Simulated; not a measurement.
# Stack of 1T-CaCl2 under antimonene, shifted by a third of the diagonal in a perpendicular field

Wanted: the out-of-plane response of the stack of 1T-CaCl2 under antimonene, shifted by a third of the diagonal. A positive field points along +c.

Calculated with an electronic-structure code; plane-wave DFT, PBE-D3(BJ), built-in PAW.

### Step 1. The structure

The cell holds 5 atoms: 2 Cl, 1 Ca and 2 Sb. Its edges and angles: a = 3.941 Å, b = 3.941 Å, c = 46.847 Å, α = 90.0°, β = 90.0°, γ = 120.0°. Regions: layer 1: 1T-CaCl2, 3 atoms (2 Cl and 1 Ca); layer 2: antimonene, 2 atoms (2 Sb). Vacuum lies along c.

### Step 2. Relaxation

The starting cell is a guess, so the in-plane lattice and the atoms are relaxed first, with the slab cut off from its images along the normal.

Contents of input.yaml:

```yaml
crystal:
  lattice:
    - [3.941226, 0.0, 0.0]
    - [-1.970613, 3.4132018381, 0.0]
    - [0.0, 0.0, 46.8473141614]
  atoms:
    - { symbol: Cl, position: [0.6666666667, 0.3333333333, 0.4151785507] }
    - { symbol: Ca, position: [0.0, 0.0, 0.4498370389] }
    - { symbol: Cl, position: [0.3333333333, 0.6666666667, 0.484495527] }
    - { symbol: Sb, position: [0.0, 0.0, 0.5496006467] }
    - { symbol: Sb, position: [0.6666666667, 0.3333333333, 0.5848214493] }
  periodic: [true, true, false]
kpoints:
  mp_grid: { grid: [12, 12, 1] }
hamiltonian:
  xc: pbe
  dispersion: d3bj
scf:
  occupations: { method: fermi_dirac, width: 0.05 }
  convergence: { dr2_threshold: 1.0e-09 }
relax:
  f_tol: 0.004
  max_steps: 90
  cell: {}
output:
  write_potential: true
  write_density: true
  volumetric_format: npy
```

Command:

```
$ dft run input.yaml --threads 2 --pin off --max-ram 3072MiB --backend cpu --events-out ev --progress --plain --runs-dir out
```

Numbers of over 12 decimals in the logs are rounded to 6 here.

Output:

```text
Warning: relax.cell: scf.convergence.dr2_threshold = 1e-9 eV is looser than the 1.55228361736e-10 eV advised for a relaxation that steers and ends on the stress (1e-10 eV for each atom of the cell: 5, times the square of relax.cell.stress_2d_tol = 0.05 N/m over 17.9 Å (the atoms' height at the walk's start and 5 Å past either face), 2.786e-2 GPa, over a crystal's default 0.05). What an SCF threshold leaves in a stress goes as its square root, and in the free energy as the threshold itself, and one threshold admits the most on a small cell: [figures from the program's tests cut] Set scf.convergence.dr2_threshold to 1.55228361736e-10 eV or tighter. [rest of the remark cut]
Engine: dft, x86_64-unknown-linux-gnu
Pseudopotentials: kind: paw
Pseudopotential: Cl, paw, valence charge 7, recommended cutoff 420 eV (normal), Cl.paw
Pseudopotential: Ca, paw, valence charge 10, recommended cutoff 420 eV (normal), Ca.paw
Pseudopotential: Sb, paw, valence charge 15, recommended cutoff 420 eV (normal), Sb.paw
Functional definition: PBE
  parameter kappa = 0.804
  parameter beta = 0.066725
  exchange = pbe_x(kappa = kappa, mu = beta*pi^2/3)
  correlation = pbe_c(beta = beta)
Crystal: 5 atoms, lattice volume = 630.199 Å³
Basis set: ecut = 420 eV, 12469 PW (Γ), exchange–correlation on 54×54×640 points (8 copies of the dense FFT grid, shifted against one another)
Bands: 33, of which v1, the nominal top of the filled ones, is band 27 counted from 1 (26 counted from 0)
Symmetry: 6 space group operations
Space group: P3m1 (ITA 156), of the structure as read, at distance tolerance 8.6e-5 Å
k-points: 19 of 144 (time reversal used)
Non-local potential: Cl, projectors of the file, l = 0: 2, l = 1: 2, l = 2: 2
Non-local potential: Ca, projectors of the file, l = 0: 3, l = 1: 2, l = 2: 2
Non-local potential: Sb, projectors of the file, l = 0: 2, l = 1: 2, l = 2: 2, l = 3: 2
PAW form: soft (Blöchl's): semilocal exchange-correlation on the pseudo side does not see the compensation charge
PAW one-centre angular grid: Cl, 110 points (default); XC on 64 Gauss nodes
PAW one-centre angular grid: Ca, 110 points (default); XC on 64 Gauss nodes
PAW one-centre angular grid: Sb, 590 points (default); XC on 64 Gauss nodes
Initial density: superposition of atomic densities (neutral atoms: chi_scale 0, normalization atom), corrected by the library's trained network
Initial wavefunctions: pseudopotential atomic-orbital guess
Functional: x = pbe(κ = 0.804, μ = 0.219515), c = pbe(β = 0.066725)
SCF iter   1: F=—  HF=-16952.817962 eV  |F-HF|=—  |Δ(HF+E_count)|=         —  Δρ=8.38e-4  dr2=1.70e-1  ethr=1.77e-3  ⟨swp⟩=22.7  Hψ=5711  notcnv=0  defer=2
preconditioner: auto → Resta (q_TF=auto, 1.812 Å⁻¹)  ε∞=1.9  [insulator: Δε(μ)=1.087 eV  Ē_g=7.481 eV  σ=0.050 eV  W_gap=1.00  n_scr=26 (ndim 8)  ℏωp=6.9 eV  f_vac=0.748  D(μ)=0.00/eV (n_scr^D=0)  ε∞_Penn≈1.9  vacuum switching on, ρ_ref=4.1e-3 e/Å³]
SCF iter   2: F=—  HF=-16952.810876 eV  |F-HF|=—  |Δ(HF+E_count)|=   7.09e-3  Δρ=1.88e-3  dr2=2.34e-1  ethr=3.16e-4  ⟨swp⟩=5.2  Hψ=1522  notcnv=0  defer=24
SCF iter   3: F=—  HF=-16952.787988 eV  |F-HF|=—  |Δ(HF+E_count)|=   2.29e-2  Δρ=5.27e-4  dr2=1.62e-2  ethr=3.16e-4  ⟨swp⟩=4.4  Hψ=1082  notcnv=0  defer=10
SCF iter   4: F=—  HF=-16952.785395 eV  |F-HF|=—  |Δ(HF+E_count)|=   2.59e-3  Δρ=2.68e-4  dr2=1.01e-3  ethr=3.00e-5  ⟨swp⟩=3.8  Hψ=1065  notcnv=0  defer=10
SCF iter   5: F=—  HF=-16952.785373 eV  |F-HF|=—  |Δ(HF+E_count)|=   2.29e-5  Δρ=1.46e-4  dr2=1.29e-4  ethr=1.86e-6  ⟨swp⟩=3.9  Hψ=1436  notcnv=0  defer=10
SCF iter   6: F=—  HF=-16952.785426 eV  |F-HF|=—  |Δ(HF+E_count)|=   5.34e-5  Δρ=3.20e-5  dr2=8.41e-6  ethr=2.39e-7  ⟨swp⟩=3.1  Hψ=1252  notcnv=0  defer=10
SCF iter   7: F=—  HF=-16952.785415 eV  |F-HF|=—  |Δ(HF+E_count)|=   1.05e-5  Δρ=7.62e-6  dr2=4.59e-7  ethr=1.56e-8  ⟨swp⟩=3.4  Hψ=1373  notcnv=0  defer=10
SCF iter   8: F=—  HF=-16952.785497 eV  |F-HF|=—  |Δ(HF+E_count)|=   8.12e-5  Δρ=2.38e-6  dr2=4.16e-8  ethr=8.50e-10  ⟨swp⟩=2.9  Hψ=1096  notcnv=0  defer=10
SCF iter   9: F=—  HF=-16952.785497 eV  |F-HF|=—  |Δ(HF+E_count)|=   5.36e-8  Δρ=7.77e-7  dr2=6.70e-9  ethr=7.71e-11  ⟨swp⟩=3.1  Hψ=1087  notcnv=0  defer=10
SCF iter  10: F=-16952.785497 eV  HF=-16952.785497 eV  |F-HF|=2.40e-10  |Δ(HF+E_count)|=   4.97e-9  Δρ=2.03e-7  dr2=4.36e-10  ethr=1.85e-12  ⟨swp⟩=9.6  Hψ=5121  notcnv=0
SCF 1 converged in 10 iterations: F = -16952.785497 eV  dr2 = 4.36e-10
  greatest PAW one-centre occupation: 0.996 electrons in one spin orbital (limit 2), on the Sb atom at site 3 (counted from 0), in its partial waves of l = 2
relax step   1: F+E_penalty+E_count = -16952.78549661 eV  Δ(F+E_penalty+E_count) = +0.000e0 eV  max|allowed force component| = 7.890e-1 eV/Å  Δτ_max = 0.0000 Å  P = +1.807 N/m  Ω = 630.199 Å³  fix = [c, alpha, beta]  reactions: c +0.000 N/m  (10 SCF iters, accepted)
Crystal: 5 atoms, lattice volume = 644.032 Å³
Basis set: ecut = 420 eV, 12721 PW (Γ), exchange–correlation on 54×54×640 points (8 copies of the dense FFT grid, shifted against one another)
Initial density: handed on by an earlier stage of this run
Initial wavefunctions: those handed on with the density
iter 1 solved again at ethr=2.62e-4 eV; its pass at ethr=3.10e-3 eV (dr2=1.41e-1 eV) is discarded
SCF iter   1: F=—  HF=-16952.972589 eV  |F-HF|=—  |Δ(HF+E_count)|=         —  Δρ=2.67e-3  dr2=1.40e-1  ethr=2.62e-4  ⟨swp⟩=2.6  Hψ=4972  notcnv=0
preconditioner: auto → Resta (q_TF=auto, 1.805 Å⁻¹)  ε∞=1.9  [insulator: Δε(μ)=0.716 eV  Ē_g=7.402 eV  σ=0.050 eV  W_gap=1.00  n_scr=26 (ndim 8)  ℏωp=6.9 eV  f_vac=0.749  D(μ)=0.00/eV (n_scr^D=0)  ε∞_Penn≈1.9  vacuum switching on, ρ_ref=4.0e-3 e/Å³]
SCF iter   2: F=—  HF=-16952.933261 eV  |F-HF|=—  |Δ(HF+E_count)|=   3.93e-2  Δρ=1.16e-3  dr2=8.67e-3  ethr=2.60e-4  ⟨swp⟩=4.8  Hψ=1280  notcnv=0  defer=5
SCF iter   3: F=—  HF=-16952.932070 eV  |F-HF|=—  |Δ(HF+E_count)|=   1.19e-3  Δρ=5.26e-4  dr2=9.06e-3  ethr=1.61e-5  ⟨swp⟩=2.7  Hψ=1154  notcnv=0  defer=6
SCF iter   4: F=—  HF=-16952.932141 eV  |F-HF|=—  |Δ(HF+E_count)|=   7.11e-5  Δρ=4.26e-4  dr2=1.06e-2  ethr=1.61e-5  ⟨swp⟩=2.9  Hψ=836  notcnv=0  defer=7
SCF iter   5: F=—  HF=-16952.931200 eV  |F-HF|=—  |Δ(HF+E_count)|=   9.41e-4  Δρ=1.24e-4  dr2=6.00e-4  ethr=1.61e-5  ⟨swp⟩=2.1  Hψ=693  notcnv=0  defer=7
SCF iter   6: F=—  HF=-16952.931175 eV  |F-HF|=—  |Δ(HF+E_count)|=   2.55e-5  Δρ=3.37e-5  dr2=7.10e-6  ethr=1.11e-6  ⟨swp⟩=2.7  Hψ=868  notcnv=0  defer=7
SCF iter   7: F=—  HF=-16952.931178 eV  |F-HF|=—  |Δ(HF+E_count)|=   3.73e-6  Δρ=1.75e-5  dr2=1.98e-6  ethr=1.31e-8  ⟨swp⟩=3.1  Hψ=1279  notcnv=0  defer=7
[...]
SCF iter  10: F=-16952.971985 eV  HF=-16952.971985 eV  |F-HF|=2.00e-10  |Δ(HF+E_count)|=  4.51e-10  Δρ=1.05e-7  dr2=9.35e-11  ethr=1.85e-12  ⟨swp⟩=10.5  Hψ=4258  notcnv=0
SCF 3 converged in 10 iterations: F = -16952.971985 eV  dr2 = 9.35e-11
relax step   3: F+E_penalty+E_count = -16952.97198482 eV  Δ(F+E_penalty+E_count) = -4.073e-2 eV  max|allowed force component| = 2.704e-1 eV/Å  Δτ_max = 0.0957 Å  P = +0.866 N/m  Ω = 663.729 Å³  energy of the carried Pulay correction = -7.643e-4 eV  fix = [c, alpha, beta]  reactions: c +0.000 N/m  (10 SCF iters, accepted)
[...]
relax step   4: F+E_penalty+E_count = -16952.98350418 eV  Δ(F+E_penalty+E_count) = -1.152e-2 eV  max|allowed force component| = 1.075e-1 eV/Å  Δτ_max = 0.1708 Å  P = +0.556 N/m  Ω = 670.393 Å³  energy of the carried Pulay correction = -9.116e-4 eV  fix = [c, alpha, beta]  reactions: c +0.000 N/m  (10 SCF iters, accepted)
[...]
relax step   5: F+E_penalty+E_count = -16952.98577801 eV  Δ(F+E_penalty+E_count) = -2.274e-3 eV  max|allowed force component| = 3.122e-2 eV/Å  Δτ_max = 0.0092 Å  P = +0.204 N/m  Ω = 674.335 Å³  energy of the carried Pulay correction = -9.979e-4 eV  fix = [c, alpha, beta]  reactions: c +0.000 N/m  (8 SCF iters, accepted)
[...]
relax step   6: F+E_penalty+E_count = -16952.98608791 eV  Δ(F+E_penalty+E_count) = -3.099e-4 eV  max|allowed force component| = 5.843e-4 eV/Å  Δτ_max = 0.0021 Å  P = +0.011 N/m  Ω = 676.782 Å³  energy of the carried Pulay correction = -1.051e-3 eV  fix = [c, alpha, beta]  reactions: c +0.000 N/m  (7 SCF iters, accepted)
Basis set: ecut = 420 eV, 13177 PW (Γ), exchange–correlation on 60×60×640 points (8 copies of the dense FFT grid, shifted against one another)
Initial wavefunctions: pseudopotential atomic-orbital guess (no wavefunctions were taken with the density)
iter 1 solved again at ethr=8.94e-6 eV; its pass at ethr=3.10e-3 eV (dr2=4.83e-3 eV) is discarded
SCF iter   1: F=—  HF=-16952.986833 eV  |F-HF|=—  |Δ(HF+E_count)|=         —  Δρ=2.67e-5  dr2=7.82e-7  ethr=8.94e-6  ⟨swp⟩=3.8  Hψ=7316  notcnv=0
eigensolver tolerance schedule: the retry pair's looser diagonalisation over-reported the residual by 6173.62 of it (diagonalisation noise at an unbounded share of the residual, at the tolerance the schedule requests for it); recorded, not acted on — ethr = c·dr2/N_el stays at c = 1.0e-1
preconditioner: auto → Resta (q_TF=auto, 1.790 Å⁻¹)  ε∞=1.8  [insulator: Δε(μ)=1.307 eV  Ē_g=7.464 eV  σ=0.050 eV  W_gap=1.00  n_scr=44 (ndim 8)  ℏωp=6.7 eV  f_vac=0.756  D(μ)=0.00/eV (n_scr^D=0)  ε∞_Penn≈1.8  vacuum switching on, ρ_ref=4.0e-3 e/Å³]
SCF iter   2: F=—  HF=-16952.986994 eV  |F-HF|=—  |Δ(HF+E_count)|=   1.61e-4  Δρ=1.46e-5  dr2=4.76e-7  ethr=1.45e-9  ⟨swp⟩=5.2  Hψ=2113  notcnv=0
SCF iter   3: F=—  HF=-16952.987007 eV  |F-HF|=—  |Δ(HF+E_count)|=   1.22e-5  Δρ=8.15e-6  dr2=7.75e-8  ethr=8.81e-10  ⟨swp⟩=2.1  Hψ=1054  notcnv=0
SCF iter   4: F=—  HF=-16952.987018 eV  |F-HF|=—  |Δ(HF+E_count)|=   1.10e-5  Δρ=2.44e-6  dr2=3.70e-7  ethr=1.44e-10  ⟨swp⟩=3.3  Hψ=1333  notcnv=0  recentre
SCF iter   5: F=—  HF=-16952.987018 eV  |F-HF|=—  |Δ(HF+E_count)|=   2.13e-7  Δρ=1.22e-6  dr2=1.19e-8  ethr=1.44e-10  ⟨swp⟩=2.8  Hψ=944  notcnv=0
SCF iter   6: F=-16952.987018 eV  HF=-16952.987018 eV  |F-HF|=3.09e-8  |Δ(HF+E_count)|=   6.57e-8  Δρ=3.98e-7  dr2=6.58e-10  ethr=1.85e-12  ⟨swp⟩=14.4  Hψ=5559  notcnv=0
SCF 7 converged in 6 iterations: F = -16952.987018 eV  dr2 = 6.58e-10
relax step   7: F+E_penalty+E_count = -16952.98701790 eV  Δ(F+E_penalty+E_count) = -9.300e-4 eV  max|allowed force component| = 5.856e-4 eV/Å  Δτ_max = 0.0000 Å  P = +0.008 N/m  Ω = 676.782 Å³  fix = [c, alpha, beta]  reactions: c +0.000 N/m  stress off target by 8.23e-3 N/m on what of the cell is left free  SCF on the basis re-selected at this cell (its energy is not comparable with the rows above)  (6 SCF iters)
basis re-selected at this cell: Δ(F+E_penalty+E_count) = -9.300e-4 eV, ΔP = -0.003 N/m vs the last step (what re-selecting the basis moved, of the pressure what is left beyond the Pulay correction that the steps carried, after the strain that the cell walked since its last selection, with what the two solves' SCF thresholds leave and, on support functions, any second-order correction that the steps lacked; it is no measure of the basis error at this ecutwfc). The dense FFT grid was sized anew with the basis: this SCF ran on 30×30×320 points, the steps before it on 27×27×320, so part of this shift can come from that change (see relax.cell in the input reference). [rest of the remark cut]
WARN: The output density's exchange-correlation potential varies sharply where the density is thin. Do not read a vacuum level from v_tot or v_xc, or from such a field of the output density. On a cell that repeats whose density bears no net charge and no dipole along the vacuum's axis use v_es (v_loc + v_h of the components); under efield.dipole_correction with no amplitude use v_es + v_field, which holds any externa [...]
SCF converged after 6 iterations
Free energy (F): -16952.987018 eV
Harris-Foulkes:  -16952.987018 eV  (|F-HF|=3.09e-8)
Internal energy: -16952.987018 eV  (E = F + TS)
E sigma→0 (E₀):  -16952.987018 eV
Entropy (-TS):   -0.000000 eV (-0.000 meV/atom)
Fermi energy:    -4.113474 eV
--- Per-component energies (eV) ---
  E_band       = -1204.933606
  E_kinetic    = 1014.646318
  E_local      = -159115.102866  (includes V_loc(G=0)·N_el)
  E_nonlocal   = 844.657965
  E_hartree    = 78853.036918
  E_xc         = -628.957139
  E_vxc        = -608.276083  (∫ρ·V_xc dr)
  E_paw        = -11327.525889  (= ΣΔE_a)
  E_vpaw       = -1046.932722  (= ΣTr[D̂ρ^β])
  E_aug_tail   = 0.000171  (compensation charges beyond the density's cutoff)
  E_ewald      = 73407.404798
  E_disp       = -1.147295  (pairwise vdW)
  E_smearing   = -0.000000  (= −TS)
  E_closure    = -0.000000  (closes the sum)
  Σ components = -16952.987018   (vs F -16952.987018, Δ=0.00e0)
--- Forces (eV/Å), atoms counted from 1 ---
  atom   1  Cl     0.00000000     0.00000000     0.00021878
  atom   2  Ca     0.00000000    -0.00000000    -0.00015110
  atom   3  Cl     0.00000000    -0.00000000    -0.00058548
  atom   4  Sb     0.00000000     0.00000000     0.00052942
  atom   5  Sb     0.00000000    -0.00000000    -0.00001088
  max |Σ_I F_I| component: 7.36e-7 eV/Å
--- 2D stress c σ (N/m, compression-positive) ---
        0.008232      -0.000000      -0.000000
       -0.000000       0.008232      -0.000000
       -0.000000      -0.000000       0.000000
  P = ½ c Tr σ = 0.0082 N/m
--- Band table (eV; the first three rows and the last of 19) ---
  k-point 0: bands = [... 23 lower, -8.3797, -5.3168, -4.7365, -4.7365, -3.0618, -1.9629, -1.9629, -1.8605, ... 2 higher]
  k-point 1: bands = [... 23 lower, -8.3676, -5.4690, -5.2782, -4.9114, -2.6056, -2.0481, -1.8430, -1.8127, ... 2 higher]
  k-point 2: bands = [... 23 lower, -8.3120, -6.5388, -5.2985, -5.2467, -2.9337, -2.0107, -1.5457, -1.5437, ... 2 higher]
  k-point 18: bands = [... 23 lower, -8.7025, -8.2561, -6.6117, -6.6113, -3.2564, -1.7197, -1.3244, -1.2687, ... 2 higher]
  the weakly bound empty levels are not read free of the cell's end (no_gap_told)
--- Relaxed structure (6 steps of the walk, 6 accepted, 1 SCFs on fresh bases) ---
  F+E_penalty+E_count = -16952.98701790 eV   max|allowed force component| = 5.856e-4 eV/Å   (the final SCF, on the basis selected at the relaxed cell)
  cell:  # Å, volume = 676.7821 Å³
    - [4.084292, 0, 0]
    - [-2.042146, 3.537100, 0]
    - [0, 0, 46.8473141614]
  atoms:
    - { symbol: Cl, position: [0.666667, 0.333333, 0.421148] }
    - { symbol: Ca, position: [-2.1501234255793242e-17, -1.480297366145334e-17, 0.451270] }
    - { symbol: Cl, position: [0.333333, 0.666667, 0.481065] }
    - { symbol: Sb, position: [-2.652534625012762e-17, -1.4802973661453345e-17, 0.547737] }
    - { symbol: Sb, position: [0.666667, 0.333333, 0.582714] }
```

Run time: 5.8 min. Hardware: 2 threads of Intel Xeon at 2.50GHz (Skylake/Cascade Lake), shared host; peak memory 0.97 GiB; 9.9 min of CPU time.

Step by step:

```
step  energy less that of the first step (eV)  largest force component (eV/Å)  volume (Å³)
   1                                   0.0000                          0.7890       630.20
   2                                  -0.1458                          0.5659       644.03
   3                                  -0.1865                          0.2704       663.73
   4                                  -0.1980                          0.1075       670.39
   5                                  -0.2003                          0.0312       674.33
   6                                  -0.2006                          0.0006       676.78
  7*                                  -0.2015                          0.0006       676.78
```

Relaxation steps marked * repeat the geometry before them on a plane-wave basis chosen anew for their cell, so energy and pressure can jump there.

The run keeps the 6 symmetry operations that it works with, so distortions that break them were not tested.

```
cell as run  before  after  change
      a (Å)   3.941  4.084  +3.6 %
      b (Å)   3.941  4.084  +3.6 %
```

The atoms that moved most (Å, along periodic axes as changes of fractional coordinates times the final cell, across vacuum about the mean position):

```
atom     dx     dy      dz  length
 Cl1  0.000  0.000   0.280   0.280
 Cl3  0.000  0.000  -0.161   0.161
 Sb5  0.000  0.000  -0.099   0.099
 Sb4  0.000  0.000  -0.087   0.087
 Ca2  0.000  0.000   0.067   0.067
```

Final coordinates:

```xyz
5
Lattice="4.0843 0.0000 0.0000 -2.0421 3.5371 0.0000 0.0000 0.0000 46.8473" Properties=species:S:1:pos:R:3
Cl    2.0421    1.1790   19.7296
Ca    0.0000    0.0000   21.1408
Cl    0.0000    2.3581   22.5366
Sb    0.0000    0.0000   25.6600
Sb    2.0421    1.1790   27.2986
```

The lattice constant a goes from 3.941 to 4.084 Å.

[end of part 1 of 2]

[Logs are printed without paths, hosts, clocks, repeated set-up lines and the standing remarks that a program may print on its own settings, such as how far it seeks lower states.]

[Hosts, paths, dates, database ids (printed as entryN), source tags and the programs' standing remarks are cut or masked in the printed files.]

[Maps of the electrostatic potential energy from the program leave out the sawtooth potential of an applied field or a dipole correction, so their vacuum need not be flat; planar profiles and work functions include it.]
